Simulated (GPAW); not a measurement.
# 1T-NbSSe monolayer: work function by functional and basis

Aim: the work function of both faces of 1T-NbSSe monolayer, and its spread over functionals and bases.

Program: GPAW 26.7.0. Level of theory: GPAW, PAW setups; layer in a repeated cell with vacuum, relaxation of atoms and in-plane cell, in the first sound run; inputs show where later runs differ. Results are calculated unless marked as measured.

**1. The starting structure**

The cell holds 3 atoms: 1 Se, 1 Nb and 1 S. Its edges and angles: a = 3.405 Å, b = 3.405 Å, c = 19.463 Å, α = 90.0°, β = 90.0°, γ = 120.0°. Vacuum lies along c.

**2. Relaxing the atoms**

The atoms are relaxed first, since the surface dipole, and with it the work function, follows the positions of the outer layers.

run.py reads:

```python
import json
import numpy as np
from ase import Atoms
from ase.filters import FrechetCellFilter
from ase.optimize import BFGS
from gpaw import GPAW, PW

slab = Atoms(
    ['Se', 'Nb', 'S'],
    positions=[
        [1.70250, 0.98294, 8.00000],
        [0.00000, 0.00000, 9.84492],
        [-0.00000, 1.96588, 11.46277]],
    cell=[[3.405, 0.0, 0.0], [-1.7025, 2.94882, 0.0], [0.0, 0.0, 19.4628]],
    pbc=[True, True, True])

slab.calc = GPAW(mode=PW(600), xc='PBE', kpts={'size': (9, 9, 1), 'gamma': True},
                 occupations={'name': 'fermi-dirac', 'width': 0.05}, nbands='160%',
                 convergence={'density': 1e-05}, maxiter=200,
                 symmetry={'tolerance': 1e-3}, txt='slab.txt')
result = {}
# The in-plane cell is free; stress needs a cell that repeats along all three vectors
path = []
opt = BFGS(FrechetCellFilter(slab, mask=[1, 1, 0, 0, 0, 1]), maxstep=0.2)
opt.attach(lambda: path.append((slab.get_potential_energy(), slab.positions.tolist(), slab.get_forces().tolist())))
result['relaxed'] = bool(opt.run(fmax=0.02, steps=45))
result['path'] = path
result['cell'] = slab.cell.tolist()
print('in-plane lattice', slab.cell.cellpar().round(4)[[0, 1, 5]])
energy = slab.get_potential_energy()
fermi = slab.calc.get_fermi_level()
v = slab.calc.get_electrostatic_potential().mean((0, 1)) - fermi
n = slab.calc.get_pseudo_density().mean((0, 1))
L = slab.cell[2, 2]
z = np.arange(len(v)) * L / len(v)
low, high = slab.positions[:, 2].min(), slab.positions[:, 2].max()
below, above = np.interp([low - 5.8, high + 5.8], z, v)
slopes = [np.interp(x, z, np.gradient(v, z)) for x in (low - 5.8, high + 5.8)]
eps = np.array([[slab.calc.get_eigenvalues(k, s) for k in range(len(slab.calc.get_ibz_k_points()))]
                for s in range(slab.calc.get_number_of_spins())]) - fermi
top, bottom = eps[eps < 0].max(), eps[eps > 0].min()
dipole = slab.get_dipole_moment()[2]
print(f'energy {energy:.4f} eV, Fermi level {fermi:.4f} eV, dipole {dipole:.5f} e A')
print(f'potential 5.8 A off the faces, from the Fermi level: lower {below:.4f} eV, upper {above:.4f} eV')
print(f'slope of the potential there: lower {slopes[0]:.5f}, upper {slopes[1]:.5f} eV/A')
print(f'nearest levels on the mesh: {top:.4f} and {bottom:.4f} eV')
print('magnetic moment', round(slab.get_magnetic_moment(), 3))
result.update(energy=energy, fermi=fermi, dipole=dipole, below=below, above=above, slopes=slopes, edges=[top, bottom],
              z=z.tolist(), v=v.tolist(), n=n.tolist(), positions=slab.positions.tolist(),
              forces=slab.get_forces(apply_constraint=False).tolist(), moments=slab.get_magnetic_moments().tolist())
json.dump(result, open('result.json', 'w'))
```

Launch:

```console
$ OMP_NUM_THREADS=1 OPENBLAS_NUM_THREADS=1 python run.py
```

The log of the run:

```text
Step          Energy          fmax
BFGS:    0      -20.559109        1.408395
BFGS:    1      -20.616095        1.143846
BFGS:    2      -20.709988        0.404146
BFGS:    3      -20.714700        0.269953
BFGS:    4      -20.719058        0.177474
BFGS:    5      -20.727594        0.202139
BFGS:    6      -20.730789        0.121508
BFGS:    7      -20.731526        0.045705
BFGS:    8      -20.731580        0.021202
BFGS:    9      -20.731586        0.005793
in-plane lattice [  3.4308   3.4308 120.    ]
energy -20.7207 eV, Fermi level -1.2060 eV, dipole -0.03039 e A
potential 5.8 A off the faces, from the Fermi level: lower 5.0787 eV, upper 5.2082 eV
slope of the potential there: lower -0.02780, upper -0.02776 eV/A
nearest levels on the mesh: -0.0295 and 0.0157 eV
magnetic moment 0.0
```

Wall time 4.2 min (1 thread of Arm Neoverse V1, shared host); peak memory 0.33 GiB.

This step gave:

| Quantity | Value |
| --- | --- |
| dipole along the normal | -0.03039 e·Å |
| levels nearest the Fermi level on the mesh | -0.02949, 0.01565 eV from the Fermi level |

The electrostatic potential energy of an electron (without an applied field's), less the Fermi level, planar mean by z:

```tsv
z (Å)	electrostatic potential energy of an electron (without an applied field's), less the Fermi level, planar mean (eV)
0	5.14
1	5.12
2	5.09
3	5.06
4	5.03
5	5.00
6	4.90
7	3.28
8	-17.0
9	-4.91
10	-18.3
11	-10.2
12	0.124
13	5.11
14	5.29
15	5.27
16	5.24
17	5.21
18	5.18
19	5.16
```

Table of pseudo valence density, planar mean by z:

```tsv
z (Å)	pseudo valence density, planar mean (e/Å³)
0.00	0
0.52	0
1.04	0
1.56	0
2.09	0
2.61	0
3.13	0
3.65	3.4e-6
4.17	1.8e-5
4.69	7.8e-5
5.21	3.7e-4
5.73	0.00178
6.26	0.00875
6.78	0.0431
7.30	0.183
7.82	0.347
8.34	0.334
8.86	0.388
9.38	0.605
9.91	1.17
10.43	0.530
10.95	0.459
11.47	0.357
11.99	0.242
12.51	0.0591
13.03	0.0111
13.55	0.00205
14.08	3.9e-4
14.60	7.6e-5
15.12	1.5e-5
15.64	3.3e-6
16.16	0
16.68	0
17.20	0
17.73	0
18.25	0
18.77	0
19.29	0
```

The relaxation lowered the energy of the cell by 0.173 eV (energies extrapolated to zero smearing; the optimiser's log prints free energies). The largest force left on a free atom is 0.0058 eV/Å.

**3. Plane waves, PBE**

The work function is the vacuum plateau of the electrostatic potential less the Fermi level; a dipole layer lets the two faces have plateaus of their own.

This step: GPAW, PAW setups; slab in vacuum (GPAW 26.7.0).

The cell differs from the one that the last finished run ended in (c 19.463 → 19.203 Å).

run.py: that of step 2 with these lines changed.

```diff
@@ -3,4 +3,2 @@
 from ase import Atoms
-from ase.filters import FrechetCellFilter
-from ase.optimize import BFGS
 from gpaw import GPAW, PW
@@ -10,21 +8,14 @@
     positions=[
-        [1.70250, 0.98294, 8.00000],
-        [0.00000, 0.00000, 9.84492],
-        [-0.00000, 1.96588, 11.46277]],
-    cell=[[3.405, 0.0, 0.0], [-1.7025, 2.94882, 0.0], [0.0, 0.0, 19.4628]],
-    pbc=[True, True, True])
+        [1.71539, 0.99038, 8.00000],
+        [0.00000, -0.00000, 9.71232],
+        [0.00000, 1.98077, 11.20305]],
+    cell=[[3.43078, 0.0, 0.0], [-1.71539, 2.97115, 0.0], [0.0, 0.0, 19.203]],
+    pbc=[True, True, False])
 
-slab.calc = GPAW(mode=PW(600), xc='PBE', kpts={'size': (9, 9, 1), 'gamma': True},
+slab.calc = GPAW(mode=PW(400), xc='PBE', kpts={'size': (9, 9, 1), 'gamma': True},
                  occupations={'name': 'fermi-dirac', 'width': 0.05}, nbands='160%',
                  convergence={'density': 1e-05}, maxiter=200,
+                 poissonsolver={'dipolelayer': 'xy'},
                  symmetry={'tolerance': 1e-3}, txt='slab.txt')
 result = {}
-# The in-plane cell is free; stress needs a cell that repeats along all three vectors
-path = []
-opt = BFGS(FrechetCellFilter(slab, mask=[1, 1, 0, 0, 0, 1]), maxstep=0.2)
-opt.attach(lambda: path.append((slab.get_potential_energy(), slab.positions.tolist(), slab.get_forces().tolist())))
-result['relaxed'] = bool(opt.run(fmax=0.02, steps=45))
-result['path'] = path
-result['cell'] = slab.cell.tolist()
-print('in-plane lattice', slab.cell.cellpar().round(4)[[0, 1, 5]])
 energy = slab.get_potential_energy()
```

The log of the run:

```text
energy -20.6866 eV, Fermi level -1.1551 eV, dipole -0.02218 e A
potential 5.8 A off the faces, from the Fermi level: lower 4.9493 eV, upper 5.3444 eV
slope of the potential there: lower -0.00002, upper 0.00004 eV/A
nearest levels on the mesh: -0.0299 and 0.0156 eV
magnetic moment 0.0
```

The job ended after 16 s (1 thread; peak memory 0.18 GiB).

This step gave:

| Quantity | Value |
| --- | --- |
| dipole along the normal | -0.02218 e·Å |
| levels nearest the Fermi level on the mesh | -0.02993, 0.01564 eV from the Fermi level |
| upper work function | 5.344 eV |
| lower work function | 4.949 eV |

Table of electrostatic potential energy of an electron (without an applied field's), less the Fermi level, planar mean by z:

```tsv
z (Å)	electrostatic potential energy of an electron (without an applied field's), less the Fermi level, planar mean (eV)
0.0	5.15
0.5	4.95
1.0	4.95
1.5	4.95
2.0	4.95
2.5	4.95
3.0	4.95
3.5	4.95
4.0	4.95
4.5	4.95
5.0	4.94
5.5	4.92
6.0	4.83
6.5	4.41
7.0	2.46
7.5	-5.47
8.0	-18.7
8.5	-7.62
9.0	-6.19
9.5	-17.3
10.0	-15.6
10.5	-6.56
11.0	-13.3
11.5	-8.99
12.0	1.82
12.5	4.64
13.0	5.20
13.5	5.32
14.0	5.34
14.5	5.34
15.0	5.34
15.5	5.34
16.0	5.34
16.5	5.34
17.0	5.34
17.5	5.34
18.0	5.34
18.5	5.34
19.0	5.26
```

Pseudo valence density, planar mean against z:

z (Å), pseudo valence density, planar mean (e/Å³) and a bar from the least value:
```
     0.00       0.00 
     0.43       0.00 
     1.07       0.00 
     1.49       0.00 
     2.13       0.00 
     2.56       0.00 
     2.99       0.00 
     3.63       0.00 
     4.05       0.00 
     4.69       0.00 
     5.12       0.00 
     5.55       0.00 
     6.19       0.01 
     6.61       0.04 #
     7.25       0.22 ######
     7.68       0.35 #########
     8.11       0.25 #######
     8.75       0.39 ##########
     9.17       0.52 ##############
     9.81       1.14 ##############################
    10.24       0.57 ###############
    10.88       0.45 ############
    11.31       0.35 #########
    11.74       0.30 ########
    12.38       0.06 ##
    12.80       0.02 
    13.44       0.00 
    13.87       0.00 
    14.30       0.00 
    14.94       0.00 
    15.36       0.00 
    16.00       0.00 
    16.43       0.00 
    16.86       0.00 
    17.50       0.00 
    17.92       0.00 
    18.56       0.00 
    18.99       0.00
```

The potential is flat to 4.0e-5 eV/Å where it is read, so the vacuum is wide enough.

**4. Self-consistent run: xc = "LDA"**

The same geometry under LDA, to see how far the functional moves the levels against the vacuum.

run.py: that of step 3 with these lines changed.

```diff
@@ -14,3 +14,3 @@
 
-slab.calc = GPAW(mode=PW(400), xc='PBE', kpts={'size': (9, 9, 1), 'gamma': True},
+slab.calc = GPAW(mode=PW(400), xc='LDA', kpts={'size': (9, 9, 1), 'gamma': True},
                  occupations={'name': 'fermi-dirac', 'width': 0.05}, nbands='160%',
```

The log of the run:

```text
energy -22.9454 eV, Fermi level -1.4088 eV, dipole -0.01972 e A
potential 5.8 A off the faces, from the Fermi level: lower 5.2202 eV, upper 5.5717 eV
slope of the potential there: lower -0.00002, upper 0.00004 eV/A
nearest levels on the mesh: -0.0026 and 0.0112 eV
magnetic moment 0.0
```

Run time: 16 s. Hardware: 1 thread; peak memory 0.18 GiB.

This step gave:

```yaml
dipole_along_the_normal: -0.01972 e·Å
levels_nearest_the_fermi_level_on_the_mesh: -0.002553, 0.01119 eV from the Fermi level
upper_work_function: 5.572 eV
lower_work_function: 5.220 eV
```

Electrostatic potential energy of an electron (without an applied field's), less the Fermi level, planar mean against z:

```tsv
z (Å)	electrostatic potential energy of an electron (without an applied field's), less the Fermi level, planar mean (eV)
0.0	5.40
0.5	5.22
1.0	5.22
1.5	5.22
2.0	5.22
2.5	5.22
3.0	5.22
3.5	5.22
4.0	5.22
4.5	5.22
5.0	5.21
5.5	5.19
6.0	5.10
6.5	4.68
7.0	2.72
7.5	-5.19
8.0	-18.4
8.5	-7.32
9.0	-5.89
9.5	-17.0
10.0	-15.3
10.5	-6.29
11.0	-13.0
11.5	-8.78
12.0	2.01
12.5	4.85
13.0	5.43
13.5	5.54
14.0	5.57
14.5	5.57
15.0	5.57
15.5	5.57
16.0	5.57
16.5	5.57
17.0	5.57
17.5	5.57
18.0	5.57
18.5	5.57
19.0	5.50
```

Table of pseudo valence density, planar mean by z:

```tsv
z (Å)	pseudo valence density, planar mean (e/Å³)
4	1.3e-5
5	3.0e-4
6	0.00622
7	0.121
8	0.238
9	0.420
10	0.881
11	0.419
12	0.178
13	0.00837
14	3.3e-4
15	1.4e-5
```

Force by atom:

```tsv
atom	x (eV/Å)	y (eV/Å)	z (eV/Å)	size
Se1	0.000	0.000	0.587	0.587
Nb2	0.000	0.000	0.010	0.010
S3	0.000	0.000	-0.597	0.597
```

The upper face's work function is 5.572 eV, against 5.344 eV in the first plane-wave PBE run at this geometry.

**5. OptPBE vdW: xc = "optPBE-vdW"**

The same geometry under optPBE-vdW, to see how far the functional moves the levels against the vacuum (the van der Waals functionals take revPBE setups).

run.py: that of step 4 with these lines changed.

```diff
@@ -14,3 +14,3 @@
 
-slab.calc = GPAW(mode=PW(400), xc='LDA', kpts={'size': (9, 9, 1), 'gamma': True},
+slab.calc = GPAW(mode=PW(400), xc='optPBE-vdW', kpts={'size': (9, 9, 1), 'gamma': True},
                  occupations={'name': 'fermi-dirac', 'width': 0.05}, nbands='160%',
```

The log of the run:

```text
energy -51.2434 eV, Fermi level -1.3136 eV, dipole -0.02209 e A
potential 5.8 A off the faces, from the Fermi level: lower 5.1658 eV, upper 5.5593 eV
slope of the potential there: lower -0.00002, upper 0.00004 eV/A
nearest levels on the mesh: -0.0450 and 0.0176 eV
magnetic moment 0.0
```

Elapsed: 25 s, on 1 thread; peak memory 0.3 GiB.

Numbers from this step:

```
dipole along the normal                    : -0.02209 e·Å
levels nearest the Fermi level on the mesh : -0.04503, 0.01757 eV from the Fermi level
upper work function                        : 5.559 eV
lower work function                        : 5.166 eV
```

The upper face's work function is 5.559 eV, against 5.344 eV in the first plane-wave PBE run at this geometry.

**6. Self-consistent run: xc = "RPBE"**

The same geometry under RPBE, to see how far the functional moves the levels against the vacuum.

run.py: that of step 5 with these lines changed.

```diff
@@ -14,3 +14,3 @@
 
-slab.calc = GPAW(mode=PW(400), xc='optPBE-vdW', kpts={'size': (9, 9, 1), 'gamma': True},
+slab.calc = GPAW(mode=PW(400), xc='RPBE', kpts={'size': (9, 9, 1), 'gamma': True},
                  occupations={'name': 'fermi-dirac', 'width': 0.05}, nbands='160%',
```

The log of the run:

```text
energy -19.5619 eV, Fermi level -1.0647 eV, dipole -0.02303 e A
potential 5.8 A off the faces, from the Fermi level: lower 4.8500 eV, upper 5.2602 eV
slope of the potential there: lower -0.00002, upper 0.00004 eV/A
nearest levels on the mesh: -0.0413 and 0.0174 eV
magnetic moment 0.0
```

Run time: 16 s. Hardware: 1 thread; peak memory 0.18 GiB.

Numbers from this step:

```
dipole along the normal                    : -0.02303 e·Å
levels nearest the Fermi level on the mesh : -0.04131, 0.01744 eV from the Fermi level
upper work function                        : 5.260 eV
lower work function                        : 4.850 eV
```

The upper face's work function is 5.260 eV, against 5.344 eV in the first plane-wave PBE run at this geometry.

**7. Self-consistent run: xc = "vdW-DF2"**

The same geometry under vdW-DF2, to see how far the functional moves the levels against the vacuum (the van der Waals functionals take revPBE setups).

run.py: that of step 6 with these lines changed.

```diff
@@ -14,3 +14,3 @@
 
-slab.calc = GPAW(mode=PW(400), xc='RPBE', kpts={'size': (9, 9, 1), 'gamma': True},
+slab.calc = GPAW(mode=PW(400), xc='vdW-DF2', kpts={'size': (9, 9, 1), 'gamma': True},
                  occupations={'name': 'fermi-dirac', 'width': 0.05}, nbands='160%',
```

The log of the run:

```text
energy -193.9664 eV, Fermi level -1.3660 eV, dipole -0.02237 e A
potential 5.8 A off the faces, from the Fermi level: lower 5.2822 eV, upper 5.6807 eV
slope of the potential there: lower -0.00007, upper 0.00006 eV/A
nearest levels on the mesh: -0.0791 and 0.0206 eV
magnetic moment 0.0
```

Elapsed: 25 s, on 1 thread; peak memory 0.3 GiB.

This step gave:

```
dipole along the normal                    : -0.02237 e·Å
levels nearest the Fermi level on the mesh : -0.07910, 0.02061 eV from the Fermi level
upper work function                        : 5.681 eV
lower work function                        : 5.282 eV
```

The upper face's work function is 5.681 eV, against 5.344 eV in the first plane-wave PBE run at this geometry.

**8. Self-consistent run: xc = "revPBE"**

The same geometry under revPBE, to see how far the functional moves the levels against the vacuum.

run.py: that of step 7 with these lines changed.

```diff
@@ -14,3 +14,3 @@
 
-slab.calc = GPAW(mode=PW(400), xc='vdW-DF2', kpts={'size': (9, 9, 1), 'gamma': True},
+slab.calc = GPAW(mode=PW(400), xc='revPBE', kpts={'size': (9, 9, 1), 'gamma': True},
                  occupations={'name': 'fermi-dirac', 'width': 0.05}, nbands='160%',
```

The log of the run:

```text
energy -19.7354 eV, Fermi level -1.0705 eV, dipole -0.02281 e A
potential 5.8 A off the faces, from the Fermi level: lower 4.8498 eV, upper 5.2562 eV
slope of the potential there: lower -0.00002, upper 0.00004 eV/A
nearest levels on the mesh: -0.0387 and 0.0171 eV
magnetic moment 0.0
```

Wall time 16 s (1 thread); peak memory 0.18 GiB.

Numbers from this step:

* dipole along the normal: -0.02281 e·Å
* levels nearest the Fermi level on the mesh: -0.03875, 0.01707 eV from the Fermi level
* upper work function: 5.256 eV
* lower work function: 4.850 eV

Electrostatic potential energy of an electron (without an applied field's), less the Fermi level, planar mean against z:

```tsv
z (Å)	electrostatic potential energy of an electron (without an applied field's), less the Fermi level, planar mean (eV)
0.0	5.05
0.5	4.85
1.0	4.85
1.5	4.85
2.0	4.85
2.5	4.85
3.0	4.85
3.5	4.85
4.0	4.85
4.5	4.85
5.0	4.84
5.5	4.82
6.0	4.73
6.5	4.31
7.0	2.38
7.5	-5.54
8.0	-18.8
8.5	-7.69
9.0	-6.25
9.5	-17.3
10.0	-15.7
10.5	-6.62
11.0	-13.3
11.5	-9.05
12.0	1.76
12.5	4.56
13.0	5.12
13.5	5.23
14.0	5.25
14.5	5.25
15.0	5.26
15.5	5.26
16.0	5.26
16.5	5.26
17.0	5.26
17.5	5.26
18.0	5.26
18.5	5.26
19.0	5.17
```

The upper face's work function is 5.256 eV, against 5.344 eV in the first plane-wave PBE run at this geometry.

(Part 1 of 2 ends here.)

[Logs are printed without paths, hosts, clocks, repeated set-up lines and the standing remarks that a program may print on its own settings, such as how far it seeks lower states.]

[Hosts, paths, dates, database ids (printed as entryN), source tags and the programs' standing remarks are cut or masked in the printed files.]
